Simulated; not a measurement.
## 1T-SrBr2 bilayer, AA: dipole of the cell against applied field, fitted and tested on a withheld row

System: 1T-SrBr2 bilayer, AA, 4 Br and 2 Sr in the cell. Cell as run: a = 4.451, b = 4.451, c = 27.117 Å, angles 90.0, 90.0, 120.0°, 6 atoms. From the study “1T-SrBr2 bilayer (AA) in a perpendicular field”.

Method: plane-wave DFT, PBEsol-D3(BJ), built-in PAW; response to a field along the normal, atoms held. The program's warnings: xc potential rough in thin density. Semilocal functionals give gaps that are too small, and excitons are not included. The field series itself is without spin-orbit coupling.

The table, with one value held back:

| applied field (V/Å) | dipole of the cell (e·Å) |
| --- | --- |
| -0.25 | -0.1934 |
| -0.03 | -0.0232 |
| 0 | 0.0000 |
| 0.03 | 0.0232 |
| 0.15 | 0.1160 |
| 0.25 | ? |

Fit the rows given and predict the dipole of the cell at applied field = 0.25 V/Å.

**Law.** In a weak field the induced dipole is proportional to the field, so the points should lie on a straight line whose intercept is the permanent dipole. In symbols, p = c0 + c1 F, with dipole of the cell in e·Å.

**Fit.** Least squares on 5 rows: the means are -0.02 for F and -0.01548 for the value; the sums about the means are Sxx = 0.0848 and Sxy = 0.065594. So c1 = Sxy/Sxx = 0.773514 and c0 = -0.01548 − c1 × (-0.02) = -9.7170e-6.

| applied field (V/Å) | computed | fit | computed − fit |
| --- | --- | --- | --- |
| -0.25 | -0.1934 | -0.19339 | -0.00001 |
| -0.03 | -0.0232 | -0.02322 | 0.00002 |
| 0 | 0.0000 | -0.00001 | 0.00001 |
| 0.03 | 0.0232 | 0.02320 | 0.00000 |
| 0.15 | 0.1160 | 0.11602 | -0.00002 |

The slope, 0.774 e Å²/V, is the response of the cell; times 14.40 eV Å it is a polarisability volume α of 11.1 Å³. Over the cell's area of 17.16 Å², 4πα/A = 8.16 Å, which in a slab model is d (1 − 1/ε).

**Prediction.** At applied field = 0.25 V/Å the law predicts 0.19337 e·Å. The computed value is 0.1934 e·Å, within one unit of its last digit of the prediction. The row lies beyond the fitted rows, so this is an extrapolation. The miss is of the size of the rounding of the printed values.

Wall times in the study that this comes from, which may hold more runs than are used here (PBEsol-D3(BJ), SrBr2, 6 atoms, k-mesh 12×12×1, cutoff 420 eV), all on 4 threads of AMD EPYC 7R13 (Zen 3), shared host:

| run | runs | wall time |
| --- | --- | --- |
| SCF, bands and DOS | 2 | 22 to 24 s each |
| SCF and bands | 4 | 15 to 16 s each |

[Hosts, paths, dates, database ids (printed as entryN), source tags and the programs' standing remarks are cut or masked in the printed files.]

[Maps of the electrostatic potential energy from the program leave out the sawtooth potential of an applied field or a dipole correction, so their vacuum need not be flat; planar profiles and work functions include it.]
